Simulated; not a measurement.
## TeWSe (2H monolayer (Janus)): the G0W0 gap against the k mesh

Aim: the G0W0 gap of TeWSe (2H monolayer (Janus)) on a series of meshes, at fixed bands and cutoff.

Calculated with an electronic-structure code; G0W0 on PBEsol, plane waves, PAW; PAW set soft_1.

## Step 1: Set-up

The cell holds 3 atoms: 1 W, 1 Se and 1 Te. Its edges and angles: a = 3.381 Å, b = 3.381 Å, c = 30.200 Å, α = 90.0°, β = 90.0°, γ = 120.0°. Vacuum lies along c.

The structure was relaxed with PBEsol. The runs that relaxed it are not among those shown. Spin-orbit coupling is left out unless a step names it. The Coulomb interaction is cut off across the vacuum.

## Step 2: The 3×3×1 mesh

Now the one-shot GW correction: screening in the RPA, then the self-energy of the levels asked for. This step takes PAW set soft_1 files.

Contents of input.yaml:

```yaml
crystal:
  lattice:
    - [3.3814410947, 0.0, 0.0]
    - [-1.6907205473, 2.9284138894, 0.0]
    - [0.0, 0.0, 30.2]
  atoms:
    - { symbol: W, position: [0.3333333333, 0.6666666667, 0.5041438532] }
    - { symbol: Se, position: [0.6666666667, 0.3333333333, 0.5577226774] }
    - { symbol: Te, position: [0.6666666667, 0.3333333333, 0.4422773226] }
  periodic: [true, true, false]
kpoints:
  mp_grid: { grid: [3, 3, 1] }
hamiltonian:
  xc: pbesol
  pseudopotentials: { kind: paw, paw: { folder: soft_1 }, xc_functional: pbe }
scf:
  occupations: { method: fixed }
gw:
  n_empty_bands: 269
  ecut_chi: 54.0
  qp_bands: [v2, c2]
  qp_kpoints: band_edges
  screening: { model: contour_deformation }
```

On the command line:

```bash
> dft run input.yaml --threads 4 --pin off --max-ram 17510MiB --backend cpu --events-out ev --progress --plain --runs-dir out
```

Numbers of over 12 decimals in the logs are rounded to 6 here.

The program printed:

```text
Engine: dft, aarch64-unknown-linux-gnu
Pseudopotentials: kind: paw
Pseudopotential: W, paw, valence charge 14, recommended cutoff 420 eV (normal), soft_1/W.paw
Pseudopotential: Se, paw, valence charge 16, recommended cutoff 420 eV (normal), soft_1/Se.paw
Pseudopotential: Te, paw, valence charge 16, recommended cutoff 420 eV (normal), soft_1/Te.paw
Functional definition: PBEsol
  exchange = pbesol_x
  correlation = pbesol_c
Crystal: 3 atoms, lattice volume = 299.048 Å³
Basis set: ecut = 420 eV, 5885 PW (Γ)
Bands: 28, of which v1, the nominal top of the filled ones, is band 23 counted from 1 (22 counted from 0)
Symmetry: 6 space group operations
Space group: P3m1 (ITA 156), of the structure as read, at distance tolerance 6.7e-5 Å
k-points: 3 of 9 (time reversal used)
Non-local potential: W, projectors of the file, l = 0: 3, l = 1: 2, l = 2: 2, l = 3: 1
Non-local potential: Se, projectors of the file, l = 0: 2, l = 1: 2, l = 2: 3, l = 3: 1
Non-local potential: Te, projectors of the file, l = 0: 2, l = 1: 2, l = 2: 2, l = 3: 1
PAW form: soft (Blöchl's): semilocal exchange-correlation on the pseudo side does not see the compensation charge
PAW frozen core: W, regenerated for the run's functional, and the local potential with it (the file was generated under x = pbe(κ = 0.804, μ = 0.219515), c = pbe(β = 0.066725))
PAW frozen core: Se, regenerated for the run's functional, and the local potential with it (the file was generated under x = pbe(κ = 0.804, μ = 0.219515), c = pbe(β = 0.066725))
PAW frozen core: Te, regenerated for the run's functional, and the local potential with it (the file was generated under x = pbe(κ = 0.804, μ = 0.219515), c = pbe(β = 0.066725))
PAW one-centre angular grid: W, 590 points (default); XC on 64 Gauss nodes
PAW one-centre angular grid: Se, 590 points (default); XC on 64 Gauss nodes
PAW one-centre angular grid: Te, 590 points (default); XC on 64 Gauss nodes
Initial density: superposition of atomic densities (neutral atoms: chi_scale 0, normalization atom)
Initial wavefunctions: pseudopotential atomic-orbital guess
Functional: x = pbesol(κ = 0.804, μ = 0.123457), c = pbesol(β = 0.046)
SCF iter   1: F=—  HF=-22584.795635 eV  |F-HF|=—  |Δ(HF+E_count)|=         —  Δρ=1.50e-2  dr2=3.09e0  ethr=3.10e-3  ⟨swp⟩=8.0  Hψ=415  notcnv=0  defer=9
preconditioner: auto → Resta (q_TF=auto, 1.997 Å⁻¹)  ε∞=2.1  [insulator: Δε(μ)=1.303 eV  Ē_g=8.536 eV  n_scr=18 (ndim 8)  ℏωp=9.1 eV  f_vac=0.748  ε∞_Penn≈2.1  vacuum switching on, ρ_ref=5.3e-3 e/Å³]
SCF iter   2: F=—  HF=-22584.875364 eV  |F-HF|=—  |Δ(HF+E_count)|=   7.97e-2  Δρ=1.68e-2  dr2=5.92e0  ethr=3.10e-3  ⟨swp⟩=6.0  Hψ=226  notcnv=0  defer=6
SCF iter   3: F=—  HF=-22584.332900 eV  |F-HF|=—  |Δ(HF+E_count)|=   5.42e-1  Δρ=7.08e-3  dr2=2.65e-1  ethr=3.10e-3  ⟨swp⟩=4.7  Hψ=159  notcnv=0  defer=9
SCF iter   4: F=—  HF=-22584.319759 eV  |F-HF|=—  |Δ(HF+E_count)|=   1.31e-2  Δρ=4.01e-3  dr2=2.14e-1  ethr=5.76e-4  ⟨swp⟩=4.3  Hψ=160  notcnv=0  defer=9
SCF iter   5: F=—  HF=-22584.295500 eV  |F-HF|=—  |Δ(HF+E_count)|=   2.43e-2  Δρ=1.44e-3  dr2=5.44e-3  ethr=4.64e-4  ⟨swp⟩=3.3  Hψ=136  notcnv=0  defer=9
SCF iter   6: F=—  HF=-22584.294769 eV  |F-HF|=—  |Δ(HF+E_count)|=   7.31e-4  Δρ=5.33e-4  dr2=1.70e-3  ethr=1.18e-5  ⟨swp⟩=5.0  Hψ=201  notcnv=0  defer=9
SCF iter   7: F=—  HF=-22584.294770 eV  |F-HF|=—  |Δ(HF+E_count)|=   1.08e-6  Δρ=1.53e-4  dr2=5.42e-5  ethr=3.69e-6  ⟨swp⟩=2.7  Hψ=119  notcnv=0  defer=9
SCF iter   8: F=—  HF=-22584.294812 eV  |F-HF|=—  |Δ(HF+E_count)|=   4.20e-5  Δρ=4.39e-5  dr2=8.07e-6  ethr=1.18e-7  ⟨swp⟩=3.3  Hψ=188  notcnv=0  defer=8
SCF iter   9: F=—  HF=-22584.294817 eV  |F-HF|=—  |Δ(HF+E_count)|=   5.63e-6  Δρ=8.53e-6  dr2=3.43e-7  ethr=1.75e-8  ⟨swp⟩=3.0  Hψ=130  notcnv=0  defer=8
SCF iter  10: F=-22584.294818 eV  HF=-22584.294818 eV  |F-HF|=2.93e-8  |Δ(HF+E_count)|=   1.31e-7  Δρ=3.62e-6  dr2=3.83e-8  ethr=2.17e-10  ⟨swp⟩=17.7  Hψ=558  notcnv=0
SCF 1 converged in 10 iterations: F = -22584.294818 eV  dr2 = 3.83e-8
[...]
NSCF: frozen V_eff on 3 k-points
G₀W₀ screening: q 1/3
[... further progress lines ...]
NSCF: frozen V_eff on 1 k-points
SCF converged after 10 iterations
Free energy (F): -22584.294818 eV
Harris-Foulkes:  -22584.294818 eV  (|F-HF|=2.93e-8)
Internal energy: -22584.294818 eV  (E = F + TS)
E sigma→0 (E₀):  -22584.294818 eV
Fermi energy:    -4.885052 eV
--- Per-component energies (eV) ---
  E_band       = -1532.126404
  E_kinetic    = 707.982495
  E_local      = -116436.668536  (includes V_loc(G=0)·N_el)
  E_nonlocal   = -305.767857
  E_hartree    = 57839.078085
  E_xc         = -472.539435
  E_vxc        = -424.143228  (∫ρ·V_xc dr)
  E_paw        = -15132.259092  (= ΣΔE_a)
  E_vpaw       = -751.643074  (= ΣTr[D̂ρ^β])
  E_aug_tail   = -0.000125  (compensation charges beyond the density's cutoff)
  E_ewald      = 51214.274528
  E_core_change = 1.605121  (= ΣΔE_core)
  E_smearing   = -0.000000  (= −TS)
  E_closure    = 0.000000  (closes the sum)
  Σ components = -22584.294818   (vs F -22584.294818, Δ=0.00e0)
--- Band table (eV) ---
  k-point 0: bands = [... 19 lower, -7.0769, -5.7116, -5.7116, -5.2218, -1.9446 (-1.9446°), -1.9446 (-1.9446°), -1.1489, -1.1489, ... 1 higher]
  k-point 1: bands = [... 19 lower, -7.3928, -6.8687, -6.0131, -5.7145, -3.1094, -2.6155, -1.7087, -0.7101, ... 1 higher]
  k-point 2: bands = [... 19 lower, -8.3766, -8.3116, -7.0343, -4.8851, -3.4064, -2.5145, -1.5019, -0.2128, ... 1 higher]
  ° read free of the cell's end (the report's vacuum.weakly_bound_levels)
--- G₀W₀: contour deformation, 7 samples at zero and on the imaginary axis and 1 off it, 9 q-points, 269 empty bands' worth ---
  eigenvalues of the whole cell's RPA ε∞ on this k-mesh (on a slab, of 1 + 4πα/V) = 1.1892, 5.4222, 5.4222; static W/v taken at q = 0 is 0.381610
  gw.qp_kpoints: band_edges: 3 of 3 stored k-points solved, in 1 pass; an edge of the gap read off the rows below is read off those points alone
    ik  band        ε_KS         Σx   Σc(E_QP)       V_xc       Z   E_QP_lin       E_QP  E_QP is
     0    22     -5.7116   -19.9803     1.5400   -18.6681  0.7017    -5.4859    -5.4837  root
     0    23     -5.2218   -17.4984     0.9731   -16.6452  0.7049    -5.1025    -5.1019  root
     0    24     -1.9446   -13.6566    -3.8342   -18.1093  0.7013    -1.3004    -1.3262  root
     0    25     -1.9446   -13.6566    -3.8342   -18.1093  0.7013    -1.3004    -1.3262  root
     1    22     -6.0131   -17.9746     1.5009   -16.5571  0.6920    -5.9301    -5.9298  root
     1    23     -5.7145   -18.4276     1.7340   -16.8097  0.7062    -5.5991    -5.5985  root
     1    24     -3.1094   -12.9555    -3.7936   -17.2763  0.7048    -2.5661    -2.5823  root
     1    25     -2.6155   -14.8478    -3.8839   -19.3774  0.6948    -1.9424    -1.9698  root
     2    22     -7.0343   -18.6304     2.3508   -16.2959  0.6875    -7.0180    -7.0179  root
     2    23     -4.8851   -18.1515     0.9799   -17.3350  0.7010    -4.7227    -4.7216  root
     2    24     -3.4064   -14.4977    -4.2545   -19.4385  0.6924    -2.6900    -2.7201  root
     2    25     -2.5145   -12.7992    -3.7753   -17.0893  0.7102    -1.9843    -1.9997  root
```

The job ended after 28 s (4 threads of Arm Neoverse V1, shared host; peak memory 1.7 GiB; 1.7 min of CPU time).

In the SCF lines HF is the Harris–Foulkes energy and dr2 the Hartree energy of the density residual, in eV; the loop may stop once dr2 is under the threshold and the program's other checks hold. Hψ counts applications of the Hamiltonian.

This step gave:

```
bands summed                                 : 292
plane waves in the screening matrix          : 241
q-points in the mesh                         : 9
G0W0 gap on the mesh                         : 2.002 eV
k of the valence top                         : 0.3333, 0.3333, 0
k of the conduction bottom                   : 0.3333, 0.3333, 0
starting gap on the mesh                     : 1.479 eV
Z at the valence top                         : 0.7010
Z at the conduction bottom                   : 0.6924
least direct G0W0 gap on the computed points : 2.002 eV
```

The gap on the mesh goes from 1.48 eV to 2.00 eV, a correction of +0.52 eV. Between the two edge states, bare exchange in place of the xc potential would open the gap by 5.76 eV, and correlation takes back 5.23 eV.

## Step 3: The 6×6×1 mesh

Only the mesh changes. It samples the long-range screening, which converges on its own terms.

input.yaml: that of step 2 with these lines changed.

```diff
@@ -11,3 +11,3 @@
 kpoints:
-  mp_grid: { grid: [3, 3, 1] }
+  mp_grid: { grid: [6, 6, 1] }
 hamiltonian:
```

The program printed:

```text
[...]
Crystal: 3 atoms, lattice volume = 299.048 Å³
Basis set: ecut = 420 eV, 5885 PW (Γ)
Bands: 28, of which v1, the nominal top of the filled ones, is band 23 counted from 1 (22 counted from 0)
[... 1 set-up line as in the run before ...]
[...]
k-points: 7 of 36 (time reversal used)
[...]
SCF iter   1: F=—  HF=-22584.727456 eV  |F-HF|=—  |Δ(HF+E_count)|=         —  Δρ=1.50e-2  dr2=2.51e0  ethr=3.10e-3  ⟨swp⟩=7.9  Hψ=974  notcnv=0  defer=20
[...]
SCF iter  10: F=-22584.274535 eV  HF=-22584.274535 eV  |F-HF|=8.02e-9  |Δ(HF+E_count)|=   2.63e-7  Δρ=2.27e-6  dr2=2.75e-8  ethr=2.17e-10  ⟨swp⟩=18.7  Hψ=1347  notcnv=0
SCF 1 converged in 10 iterations: F = -22584.274535 eV  dr2 = 2.75e-8
[...]
NSCF: frozen V_eff on 7 k-points
G₀W₀ screening: q 1/7
[... further progress lines ...]
SCF converged after 10 iterations
Free energy (F): -22584.274535 eV
[...]
0    22     -5.7776   -19.7592     1.1637   -18.7278  0.7274    -5.6458    -5.6453  root
     0    23     -5.2554   -17.6571     0.9648   -16.6862  0.7254    -5.2615    -5.2615  root
     0    24     -1.9872   -13.7654    -3.6104   -18.1048  0.7210    -1.2330    -1.2582  root
     0    25     -1.9872   -13.7654    -3.6104   -18.1048  0.7210    -1.2330    -1.2582  root
     1    22     -6.1143   -19.3111     1.3729   -18.0274  0.7209    -6.0254    -6.0251  root
     1    23     -5.4014   -18.2473     1.1542   -17.1084  0.7231    -5.3861    -5.3861  root
     1    24     -2.8090   -12.3501    -3.4330   -16.4235  0.7341    -2.1518    -2.1686  root
     1    25     -2.3692   -13.2853    -3.6988   -17.7383  0.7359    -1.5907    -1.6150  root
[...]
6    22     -7.0499   -18.7288     2.2638   -16.3332  0.7058    -7.1823    -7.1817  root
     6    23     -4.9940   -17.8101     0.4829   -17.4140  0.7262    -4.9073    -4.9071  root
     6    24     -3.4973   -15.1852    -3.5166   -19.4602  0.7213    -2.7182    -2.7389  root
     6    25     -2.5598   -12.7463    -3.6694   -17.0973  0.7327    -1.8595    -1.8783  root
[key lines of the parts left out:]
Fermi energy:    -4.993992 eV
```

Elapsed: 1.9 min, on 4 threads; peak memory 2.4 GiB; 7.3 min of CPU time.

This step gave:

```
bands summed                                 : 292
plane waves in the screening matrix          : 241
q-points in the mesh                         : 36
G0W0 gap on the mesh                         : 2.075 eV
k of the valence top                         : 0.3333, 0.3333, 0
k of the conduction bottom                   : 0.1667, 0.1667, 0
starting gap on the mesh                     : 1.497 eV
Z at the valence top                         : 0.7262
Z at the conduction bottom                   : 0.7362
least direct G0W0 gap on the computed points : 2.168 eV
```

Against the run with 3×3×1 mesh, 269 empty bands, screening to 54 eV, PAW set soft_1 files, the gap moves by +0.07 eV. A band edge is found at another k point on this mesh.

## Step 4: The 9×9×1 mesh

input.yaml: that of step 3 with these lines changed.

```diff
@@ -11,3 +11,3 @@
 kpoints:
-  mp_grid: { grid: [6, 6, 1] }
+  mp_grid: { grid: [9, 9, 1] }
 hamiltonian:
```

The program printed:

```text
[...]
Crystal: 3 atoms, lattice volume = 299.048 Å³
Basis set: ecut = 420 eV, 5885 PW (Γ)
Bands: 28, of which v1, the nominal top of the filled ones, is band 23 counted from 1 (22 counted from 0)
[... 1 set-up line as in the run before ...]
[...]
k-points: 12 of 81 (time reversal used)
[...]
1    25     -2.0650   -12.5836    -3.6101   -16.9335  0.7343    -1.3001    -1.3251  root
[...]
11    22     -7.0512   -18.7385     2.2537   -16.3336  0.7079    -7.2032    -7.2025  root
    11    23     -4.9965   -17.7274     0.3958   -17.4146  0.7305    -4.9136    -4.9134  root
    11    24     -3.4984   -15.2797    -3.4142   -19.4603  0.7258    -2.7144    -2.7321  root
    11    25     -2.5612   -12.7433    -3.6496   -17.0975  0.7362    -1.8389    -1.8566  root
[key lines of the parts left out:]
SCF converged after 10 iterations
Free energy (F): -22584.276796 eV
Fermi energy:    -4.996454 eV
```

Run time: 6.3 min. Hardware: 4 threads; peak memory 2.3 GiB; 25 min of CPU time.

Numbers from this step:

```yaml
bands_summed: 292
plane_waves_in_the_screening_matrix: 241
g0w0_gap_on_the_mesh: 2.159 eV
k_of_the_valence_top: 0.3333, 0.3333, 0
k_of_the_conduction_bottom: 0.1111, 0.2222, 0
starting_gap_on_the_mesh: 1.498 eV
least_direct_g0w0_gap_on_the_computed_points: 2.181 eV
```

Against the run with 6×6×1 mesh, 269 empty bands, screening to 54 eV, PAW set soft_1 files, the gap moves by +0.08 eV. A band edge is found at another k point on this mesh.

## Step 5: The meshes together

Times are wall times on 4 threads of Arm Neoverse V1, shared host, good to a factor of about two.

```tsv
mesh	points	irreducible	start (eV)	G0W0 (eV)	shift (eV)	mean of 1 + 4πα/V (set by the cell height)	time
3×3×1	9	3	1.479	2.002	+0.523	4.01	28 s
6×6×1	36	7	1.497	2.075	+0.578	3.52	1.9 min
9×9×1	81	12	1.498	2.159	+0.661	3.41	6.3 min
```

## Step 6: Outcome

```json
{
  "3×3×1": "2.002 eV (shift +0.523)",
  "6×6×1": "2.075 eV (shift +0.578)",
  "9×9×1": "2.159 eV (shift +0.661)",
  "settings": "PBEsol start, 269 empty bands, 54 eV"
}
```

**Reading.** The shift is +0.52 eV on 3×3×1 and +0.66 eV on 9×9×1. On 9×9×1 the edges lie at (0.333, 0.333, 0.000) and (0.111, 0.222, 0.000), on 6×6×1 at (0.333, 0.333, 0.000) and (0.167, 0.167, 0.000), so these two shifts belong to different pairs of states. The mean of 1 + 4πα/V (set by the cell height) ranges from 3.41 to 4.01 and ends at 3.41; the coarsest mesh overstates it. On 9×9×1 the states that bound the G0W0 gap lie 1.577 eV apart in the start, so part of the shift is a change of edge. From 9 to 81 points the time grows 14-fold. Bands and cutoff are modest here, so the values stand off the basis limit. The mesh in the plane is coarse for a sheet; gap and any exciton binding can still move on denser ones. The many-body steps are scalar-relativistic: spin-orbit coupling is not in them.

[Paths, hosts, dates, memory and timing lines, banners, echoed tables and standing remarks are left out of the program output.]

[Logs are printed without paths, hosts, clocks, repeated set-up lines and the standing remarks that a program may print on its own settings, such as how far it seeks lower states.]

[Runs of the session that timed out or met a known fault of the program may be left out.]

[Cells called generated may have been cut or substituted from an entry of the Crystallography Open Database or the Materials Project.]

[Hosts, paths, dates, database ids (printed as entryN), source tags and the programs' standing remarks are cut or masked in the printed files.]
